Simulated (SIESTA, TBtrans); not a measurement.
**Green-function transport: two Mo(110) faces with their outer planes 2.6 Å apart, first of a series**

Aim: the trend of the conductance over a series that starts from two Mo(110) faces with their outer planes 2.6 Å apart. The current runs along the third cell vector; the first and last atoms are layers of the leads.

Calculated with SIESTA 5.4.2 and TBtrans 5.4.2; PBE, numerical atomic orbitals (DZP), PseudoDojo norm-conserving files converted to PSML; Green functions with half-infinite leads, in the first sound run; inputs show where later runs differ.

Report form: the programs' logs are mostly left out.

## Step 1: Starting point

The cell holds 12 atoms: 12 Mo. Its edges and angles: a = 3.160 Å, b = 2.737 Å, c = 27.179 Å, α = 90.0°, β = 90.0°, γ = 54.7°. Regions: left electrode layer, 4 atoms (4 Mo); scattering region, 4 atoms (4 Mo); right electrode layer, 4 atoms (4 Mo). The structure's axis is c.

Coordinates:

```
Mo
1.0
     3.16000    0.00000    0.00000
     1.58000    2.23446    0.00000
     0.00000    0.00000   27.17903
Mo
12
Direct
  0.00000 0.00000 0.04111
  0.50000 0.00000 0.12332
  0.00000 0.00000 0.20553
  0.50000 0.00000 0.28774
  0.00000 0.00000 0.36996
  0.50000 0.00000 0.45217
  0.00000 0.00000 0.54783
  0.50000 0.00000 0.63004
  0.00000 0.00000 0.71226
  0.50000 0.00000 0.79447
  0.00000 0.00000 0.87668
  0.50000 0.00000 0.95889
```

## Step 2: One principal layer of the lead

First the electrode alone: a periodic run of one principal layer, saved for the self-energies. Its Fermi level is the reference for all that follows.

Contents of ELEC.fdf:

```
SystemLabel ELEC
NumberOfAtoms 4
NumberOfSpecies 1
%block ChemicalSpeciesLabel
  1 42 Mo
%endblock ChemicalSpeciesLabel
LatticeConstant 1.0 Ang
%block LatticeVectors
  3.160000 0.000000 0.000000
  1.580000 2.234457 0.000000
  0.000000 0.000000 8.937830
%endblock LatticeVectors
AtomicCoordinatesFormat Ang
%block AtomicCoordinatesAndAtomicSpecies
  0.000000 0.000000 1.117229 1
  1.580000 0.000000 3.351686 1
  0.000000 0.000000 5.586144 1
  1.580000 0.000000 7.820601 1
%endblock AtomicCoordinatesAndAtomicSpecies
XC.Functional GGA
XC.Authors PBE
PAO.BasisSize DZP
PAO.EnergyShift 0.01 Ry
PAO.SplitNorm 0.15
Mesh.Cutoff 300 Ry
ElectronicTemperature 300 K
Spin non-polarized
MaxSCFIterations 200
SCF.MustConverge true
SCF.DM.Tolerance 0.0001
SCF.H.Tolerance 0.001 eV
SCF.Mixer.Method Pulay
SCF.Mixer.Weight 0.05
SCF.Mixer.History 10
WriteMullikenPop 1
%block kgrid.MonkhorstPack
  8 0 0 0.0
  0 10 0 0.0
  0 0 12 0.0
%endblock kgrid.MonkhorstPack
Diag.ParallelOverK true
TS.HS.Save true
TS.DE.Save true
```

On the command line:

```sh
> OMP_NUM_THREADS=1 mpirun -n 4 siesta ELEC.fdf > s0.lead.out
```

Run time: 16 s. Hardware: 4 MPI ranks of Arm Neoverse V1, shared host; peak memory 0.74 GiB.

Numbers from this step:

```yaml
free_energy: -7646.2264 eV
fermi_energy: -3.405 eV
orbitals: 76
largest_coupling_past_the_next_principal_layer: 0 eV
```

SIESTA lists orbital radii in bohr. The longest on the lead's atoms, 7.78 bohr, is 4.12 Å, so two such orbitals overlap up to 8.23 Å; the nearest atoms of layers two apart are 11.28 Å apart. The projectors of the pseudopotentials let the Hamiltonian reach a little farther than the overlap.

A principal layer may touch only the next one. The stored Hamiltonian has no element past the next layer.

## Step 3: Self-consistent junction, 0 V, case gap 2.6 Å

This step: PBE, numerical atomic orbitals (DZP), PseudoDojo norm-conserving files converted to PSML; periodic run of the junction (SIESTA 5.4.2).

The junction runs as a periodic cell, and its Hamiltonian is saved for the transmission.

Contents of DEV.fdf:

```
SystemLabel DEV
NumberOfAtoms 12
NumberOfSpecies 1
%block ChemicalSpeciesLabel
  1 42 Mo
%endblock ChemicalSpeciesLabel
LatticeConstant 1.0 Ang
%block LatticeVectors
  3.160000 0.000000 0.000000
  1.580000 2.234457 0.000000
  0.000000 0.000000 27.179032
%endblock LatticeVectors
AtomicCoordinatesFormat Ang
%block AtomicCoordinatesAndAtomicSpecies
  0.000000 0.000000 1.117229 1
  1.580000 0.000000 3.351686 1
  0.000000 0.000000 5.586144 1
  1.580000 0.000000 7.820601 1
  0.000000 0.000000 10.055058 1
  1.580000 0.000000 12.289516 1
  0.000000 0.000000 14.889516 1
  1.580000 0.000000 17.123973 1
  0.000000 0.000000 19.358431 1
  1.580000 0.000000 21.592888 1
  0.000000 0.000000 23.827346 1
  1.580000 0.000000 26.061803 1
%endblock AtomicCoordinatesAndAtomicSpecies
XC.Functional GGA
XC.Authors PBE
PAO.BasisSize DZP
PAO.EnergyShift 0.01 Ry
PAO.SplitNorm 0.15
Mesh.Cutoff 300 Ry
ElectronicTemperature 300 K
Spin non-polarized
MaxSCFIterations 200
SCF.MustConverge true
SCF.DM.Tolerance 0.0001
SCF.H.Tolerance 0.001 eV
SCF.Mixer.Method Pulay
SCF.Mixer.Weight 0.05
SCF.Mixer.History 10
WriteMullikenPop 1
%block kgrid.MonkhorstPack
  8 0 0 0.0
  0 10 0 0.0
  0 0 2 0.0
%endblock kgrid.MonkhorstPack
%block TS.Elecs
  Left
  Right
%endblock TS.Elecs
%block TS.Elec.Left
  HS ELEC.TSHS
  DM-init bulk
  chemical-potential Left
  semi-inf-direction -A3
  electrode-position 1
  bulk true
  Eta 0.0001 eV
  Out-of-core true
  tbt.Out-of-core false
%endblock TS.Elec.Left
%block TS.Elec.Right
  HS ELEC.TSHS
  DM-init bulk
  chemical-potential Right
  semi-inf-direction +A3
  electrode-position end -1
  bulk true
  Eta 0.0001 eV
  Out-of-core true
  tbt.Out-of-core false
%endblock TS.Elec.Right
%block TS.ChemPots
  Left
  Right
%endblock TS.ChemPots
%block TS.ChemPot.Left
  mu V/2
  contour.eq
    begin
      C-Left
      T-Left
    end
%endblock TS.ChemPot.Left
%block TS.Contour.C-Left
  part circle
  from -80.0 eV + V/2 to -10 kT + V/2
  points 40
  method g-legendre
%endblock TS.Contour.C-Left
%block TS.Contour.T-Left
  part tail
  from prev to inf
  points 10
  method g-fermi
%endblock TS.Contour.T-Left
%block TS.ChemPot.Right
  mu -V/2
  contour.eq
    begin
      C-Right
      T-Right
    end
%endblock TS.ChemPot.Right
%block TS.Contour.C-Right
  part circle
  from -80.0 eV - V/2 to -10 kT - V/2
  points 40
  method g-legendre
%endblock TS.Contour.C-Right
%block TS.Contour.T-Right
  part tail
  from prev to inf
  points 10
  method g-fermi
%endblock TS.Contour.T-Right
TS.Elecs.Neglect.Principal true
TS.Contours.Eq.Pole 2.5 eV
%block TS.Contours.nEq
  neq
%endblock TS.Contours.nEq
%block TS.Contour.nEq.neq
  part line
  from -|V|/2 - 5 kT to |V|/2 + 5 kT
  delta 0.02 eV
  method mid-rule
%endblock TS.Contour.nEq.neq
Diag.ParallelOverK true
SaveElectrostaticPotential true
DM.UseSaveDM true
SolutionMethod diagon
TS.HS.Save true
```

On the command line:

```sh
> OMP_NUM_THREADS=1 mpirun -n 4 siesta DEV.fdf > s0.scf0.out
```

The job ended after 68 s (4 MPI ranks; peak memory 1 GiB).

This step gave:

```
free energy  : -22938.3340 eV
Fermi energy : -3.413 eV
orbitals     : 228
lead step    : -0.001776 eV
```

This run is periodic; the leads' self-energies come in only at the next step. Counted from each run's Fermi level, the end layer's on-site energies lie 0.0018 eV from those of the bulk electrode, a small step on average. The largest force on an atom between the electrode layers is 1.3 eV/Å, so this geometry lies well off its minimum at this level.

## Step 4: T(E) at 0 V, case gap 2.6 Å

This step: PBE, numerical atomic orbitals (DZP), PseudoDojo norm-conserving files converted to PSML; Hamiltonian of the periodic cell between leads' self-energies (TBtrans 5.4.2).

With the Hamiltonian fixed, the transmission follows on an energy grid along the real axis; no further self-consistency is needed.

Contents of TBT.fdf:

```
TS.Voltage 0 eV
TBT.HS DEV.TSHS
%block TBT.k
  16 0 0 0.0
  0 18 0 0.0
  0 0 1 0.0
%endblock TBT.k
%block TBT.Contour.line
  from -1.02 eV to 1.02 eV
  delta 0.04 eV
  method mid-rule
%endblock TBT.Contour.line
TBT.T.Bulk true
TBT.DOS.Gf true
TBT.T.Eig 0
TBT.Elecs.Eta 0.0001 eV
%include DEV.fdf
```

On the command line:

```sh
> OMP_NUM_THREADS=1 mpirun -n 4 tbtrans TBT.fdf > s0.tbt0.out
```

Run time: 96 s. Hardware: 4 MPI ranks; peak memory 0.23 GiB.

Numbers from this step:

```
transmission at the Fermi level : 0.8580
open channels of the lead       : 1.124
conductance                     : 0.8574 G₀
conductance per area            : 9.41e14 S/m²
thermopower                     : 2.232 μV/K
```

One spin. The transmission by energy, zero at the Fermi level:

```
energy (eV)  transmission
     -1.000         0.967
     -0.920         0.986
     -0.800         0.920
     -0.720         0.888
     -0.600         0.834
     -0.520         0.809
     -0.440         0.806
     -0.320         0.829
     -0.240         0.802
     -0.160         0.858
     -0.120         0.884
     -0.040         0.872
      0.000         0.858
      0.040         0.840
      0.160         0.894
      0.240         0.991
      0.320          1.06
      0.440          1.12
      0.520          1.16
      0.600          1.20
      0.720          1.23
      0.800          1.26
      0.920          1.28
      1.000          1.28
```

At the mean Fermi level; k in fractions of b1, b2. Transmission by k, the first 40 of 146 rows:

```
     k1         k2    weight         t
-0.4375   1.99e-17  0.006944     1.891
 -0.375   6.39e-18  0.006944     1.687
-0.3125   3.02e-17  0.006944  1.10e-10
  -0.25   1.67e-17  0.006944  1.89e-10
-0.1875   3.20e-18  0.006944    0.7408
 -0.125   8.35e-18  0.006944    0.9109
-0.0625   4.17e-18  0.006944     1.379
      0          0  0.003472     1.335
    0.5  -3.34e-17  0.003472     1.933
-0.4375    0.05556  0.006944     1.922
 -0.375    0.05556  0.006944     1.781
-0.3125    0.05556  0.006944  7.78e-10
  -0.25    0.05556  0.006944  1.42e-10
-0.1875    0.05556  0.006944  6.25e-10
 -0.125    0.05556  0.006944    0.7296
-0.0625    0.05556  0.006944    0.5998
      0    0.05556  0.006944     1.342
 0.0625    0.05556  0.006944     1.377
  0.125    0.05556  0.006944     1.441
 0.1875    0.05556  0.006944    0.8061
   0.25    0.05556  0.006944    0.8005
 0.3125    0.05556  0.006944   2.07e-9
  0.375    0.05556  0.006944   1.95e-9
 0.4375    0.05556  0.006944     1.814
    0.5    0.05556  0.006944     1.922
-0.4375     0.1111  0.006944     1.923
 -0.375     0.1111  0.006944   8.48e-8
-0.3125     0.1111  0.006944  7.01e-10
  -0.25     0.1111  0.006944  4.35e-10
-0.1875     0.1111  0.006944   2.15e-9
 -0.125     0.1111  0.006944     1.019
-0.0625     0.1111  0.006944     1.853
      0     0.1111  0.006944     1.603
 0.0625     0.1111  0.006944    0.5868
  0.125     0.1111  0.006944     1.359
 0.1875     0.1111  0.006944    0.8845
   0.25     0.1111  0.006944    0.8832
 0.3125     0.1111  0.006944     1.528
  0.375     0.1111  0.006944    0.7545
 0.4375     0.1111  0.006944    0.8107
```

Mulliken DOS an atom, one spin over height of the atomic layer and energy from the Fermi level.

Values in states/eV, 22 rows by 4 columns, each cell a mean:
```
0.753 0.692 0.692 0.753
0.677 0.690 0.690 0.677
0.590 0.618 0.618 0.590
0.532 0.560 0.560 0.532
0.532 0.574 0.574 0.532
0.482 0.506 0.506 0.482
0.447 0.472 0.472 0.447
0.454 0.500 0.500 0.454
0.448 0.509 0.509 0.448
0.319 0.423 0.423 0.319
0.265 0.316 0.316 0.265
0.297 0.319 0.319 0.297
0.286 0.292 0.292 0.286
0.227 0.247 0.247 0.227
0.221 0.247 0.247 0.221
0.258 0.284 0.284 0.258
0.208 0.262 0.262 0.208
0.206 0.243 0.243 0.206
0.211 0.260 0.260 0.211
0.222 0.272 0.272 0.222
0.256 0.303 0.303 0.256
0.274 0.349 0.349 0.274
```
Columns: height of the atomic layer (Å) from 10.1 to 17.1 (not evenly spaced); rows upwards: energy from the Fermi level (eV) from -1 to 1.

One spin. Table of open channels of the lead by energy, zero at the Fermi level:

```
energy (eV)  open channels of the lead
     -1.000                       1.19
     -0.960                       1.21
     -0.880                       1.21
     -0.840                       1.17
     -0.800                       1.13
     -0.720                       1.08
     -0.680                       1.08
     -0.640                       1.05
     -0.560                       1.02
     -0.520                       1.01
     -0.440                       1.01
     -0.400                       1.01
     -0.360                       1.03
     -0.280                       1.05
     -0.240                       1.02
     -0.200                       1.09
     -0.120                       1.17
     -0.080                       1.17
     -0.040                       1.14
      0.000                       1.12
      0.040                       1.09
      0.080                       1.08
      0.120                       1.10
      0.200                       1.34
      0.240                       1.36
      0.280                       1.42
      0.360                       1.52
      0.400                       1.57
      0.440                       1.55
      0.520                       1.64
      0.560                       1.64
      0.640                       1.70
      0.680                       1.68
      0.720                       1.73
      0.800                       1.78
      0.840                       1.81
      0.880                       1.89
      0.960                       1.96
      1.000                       1.94
```

One spin; device region. Table of density of states, device by energy, zero at the Fermi level; read off at these points:

energy (eV), density of states, device (states/eV) and a bar from the least value:
```
   -1.000       1.37 #######
   -0.960       1.16 ####
   -0.880       1.15 ####
   -0.840       1.07 ###
   -0.800       0.99 ##
   -0.720       0.96 ##
   -0.680       0.94 #
   -0.640       0.89 #
   -0.560       0.92 #
   -0.520       0.88 #
   -0.440       1.38 #######
   -0.400       0.84 
   -0.360       0.89 #
   -0.280       1.01 ##
   -0.240       0.87 
   -0.200       1.00 ##
   -0.120       1.20 #####
   -0.080       1.24 #####
   -0.040       1.25 #####
    0.000       1.19 #####
    0.040       1.14 ####
    0.080       1.17 ####
    0.120       1.38 #######
    0.200       2.21 ##################
    0.240       1.69 ###########
    0.280       1.85 #############
    0.320       2.01 ###############
    0.360       1.82 #############
    0.400       1.88 ##############
    0.440       1.79 #############
    0.520       2.02 ################
    0.560       2.03 ################
    0.640       2.33 ####################
    0.680       2.19 ##################
    0.720       2.14 #################
    0.800       2.39 ####################
    0.840       2.90 ###########################
    0.880       2.70 ########################
    0.960       2.73 #########################
    1.000       3.12 ##############################
```

The conductance is 0.857 G0. By hand: With G0 = 2e²/h = 77.48 µS, G = 0.857 × 77.48 µS = 66.4 µS, a resistance of 15.1 kΩ a cell. Per area that is a resistance of 0.00106 Ω µm², or 0.251 fΩ m² once the contact resistance of the lead's 1.122 channels (thermal mean) is taken off.

## Step 5: The junction at zero bias, case gap 3.1 Å

This step: PBE, numerical atomic orbitals (DZP), PseudoDojo norm-conserving files converted to PSML; periodic run of the junction (SIESTA 5.4.2).

Changed here: gap 3.1 Å.

Changes to DEV.fdf since step 3:

```diff
@@ -10,3 +10,3 @@
   1.580000 2.234457 0.000000
-  0.000000 0.000000 27.179032
+  0.000000 0.000000 27.679032
 %endblock LatticeVectors
@@ -20,8 +20,8 @@
   1.580000 0.000000 12.289516 1
-  0.000000 0.000000 14.889516 1
-  1.580000 0.000000 17.123973 1
-  0.000000 0.000000 19.358431 1
-  1.580000 0.000000 21.592888 1
-  0.000000 0.000000 23.827346 1
-  1.580000 0.000000 26.061803 1
+  0.000000 0.000000 15.389516 1
+  1.580000 0.000000 17.623973 1
+  0.000000 0.000000 19.858431 1
+  1.580000 0.000000 22.092888 1
+  0.000000 0.000000 24.327346 1
+  1.580000 0.000000 26.561803 1
 %endblock AtomicCoordinatesAndAtomicSpecies
```

On the command line:

```sh
> OMP_NUM_THREADS=1 mpirun -n 4 siesta DEV.fdf > s1.scf0.out
```

It took 70 s on 4 MPI ranks; peak memory 1 GiB.

Counted from each run's Fermi level, the end layer's on-site energies lie 0.0046 eV from those of the bulk electrode, a small step on average. The largest force on an atom between the electrode layers is 1.2 eV/Å, so this geometry lies well off its minimum at this level.

## Step 6: T(E) at 0 V, case gap 3.1 Å

This step: PBE, numerical atomic orbitals (DZP), PseudoDojo norm-conserving files converted to PSML; Hamiltonian of the periodic cell between leads' self-energies (TBtrans 5.4.2).

TBT.fdf is that of step 4.

On the command line:

```sh
> OMP_NUM_THREADS=1 mpirun -n 4 tbtrans TBT.fdf > s1.tbt0.out
```

Elapsed: 96 s, on 4 MPI ranks; peak memory 0.2 GiB.

One spin. The transmission by energy, zero at the Fermi level:

```
energy (eV)  transmission
     -1.000         0.570
     -0.960         0.577
     -0.880         0.594
     -0.840         0.571
     -0.800         0.555
     -0.720         0.537
     -0.680         0.516
     -0.640         0.512
     -0.560         0.485
     -0.520         0.473
     -0.440         0.472
     -0.400         0.471
     -0.360         0.473
     -0.280         0.480
     -0.240         0.467
     -0.200         0.477
     -0.120         0.490
     -0.080         0.489
     -0.040         0.469
      0.000         0.458
      0.040         0.460
      0.080         0.453
      0.120         0.440
      0.200         0.508
      0.240         0.519
      0.280         0.524
      0.360         0.547
      0.400         0.567
      0.440         0.576
      0.520         0.597
      0.560         0.611
      0.640         0.613
      0.680         0.622
      0.720         0.629
      0.800         0.645
      0.840         0.650
      0.880         0.637
      0.960         0.645
      1.000         0.663
```

The conductance is 0.464 G0, 0.54 times that of the case gap 2.6 Å. Per area that is a resistance of 0.00197 Ω µm², or 1.15 fΩ m² once the contact resistance of the lead's 1.122 channels (thermal mean) is taken off.

## Step 7: The junction at zero bias, case gap 3.6 Å

This step: PBE, numerical atomic orbitals (DZP), PseudoDojo norm-conserving files converted to PSML; periodic run of the junction (SIESTA 5.4.2).

Changed here: gap 3.6 Å.

Changes to DEV.fdf since step 5:

```diff
@@ -10,3 +10,3 @@
   1.580000 2.234457 0.000000
-  0.000000 0.000000 27.679032
+  0.000000 0.000000 28.179032
 %endblock LatticeVectors
@@ -20,8 +20,8 @@
   1.580000 0.000000 12.289516 1
-  0.000000 0.000000 15.389516 1
-  1.580000 0.000000 17.623973 1
-  0.000000 0.000000 19.858431 1
-  1.580000 0.000000 22.092888 1
-  0.000000 0.000000 24.327346 1
-  1.580000 0.000000 26.561803 1
+  0.000000 0.000000 15.889516 1
+  1.580000 0.000000 18.123973 1
+  0.000000 0.000000 20.358431 1
+  1.580000 0.000000 22.592888 1
+  0.000000 0.000000 24.827346 1
+  1.580000 0.000000 27.061803 1
 %endblock AtomicCoordinatesAndAtomicSpecies
```

On the command line:

```sh
> OMP_NUM_THREADS=1 mpirun -n 4 siesta DEV.fdf > s2.scf0.out
```

The job ended after 71 s (4 MPI ranks; peak memory 1 GiB).

Counted from each run's Fermi level, the end layer's on-site energies lie 0.0045 eV from those of the bulk electrode, a small step on average.

## Step 8: T(E) at 0 V, case gap 3.6 Å

This step: PBE, numerical atomic orbitals (DZP), PseudoDojo norm-conserving files converted to PSML; Hamiltonian of the periodic cell between leads' self-energies (TBtrans 5.4.2).

TBT.fdf is that of step 6.

On the command line:

```sh
> OMP_NUM_THREADS=1 mpirun -n 4 tbtrans TBT.fdf > s2.tbt0.out
```

Run time: 97 s. Hardware: 4 MPI ranks; peak memory 0.21 GiB.

One spin. The transmission by energy, zero at the Fermi level:

```
energy (eV)  transmission
     -1.000         0.357
     -0.960         0.358
     -0.880         0.344
     -0.840         0.322
     -0.800         0.307
     -0.720         0.293
     -0.680         0.285
     -0.640         0.289
     -0.560         0.264
     -0.520         0.258
     -0.440         0.254
     -0.400         0.253
     -0.360         0.262
     -0.280         0.255
     -0.240         0.252
     -0.200         0.270
     -0.120         0.271
     -0.080         0.284
     -0.040         0.280
      0.000         0.273
      0.040         0.270
      0.080         0.271
      0.120         0.264
      0.200         0.315
      0.240         0.322
      0.280         0.348
      0.360         0.354
      0.400         0.366
      0.440         0.378
      0.520         0.409
      0.560         0.420
      0.640         0.458
      0.680         0.465
      0.720         0.464
      0.800         0.472
      0.840         0.471
      0.880         0.476
      0.960         0.483
      1.000         0.516
```

The conductance is 0.274 G0, 0.32 times that of the case gap 2.6 Å. Per area that is a resistance of 0.00332 Ω µm², or 2.51 fΩ m² once the contact resistance of the lead's 1.122 channels (thermal mean) is taken off.

(Continued in part 2 of 2.)

[Logs are printed without paths, hosts, clocks, repeated set-up lines and the standing remarks that a program may print on its own settings, such as how far it seeks lower states.]

[Hosts, paths, dates, database ids (printed as entryN), source tags and the programs' standing remarks are cut or masked in the printed files.]
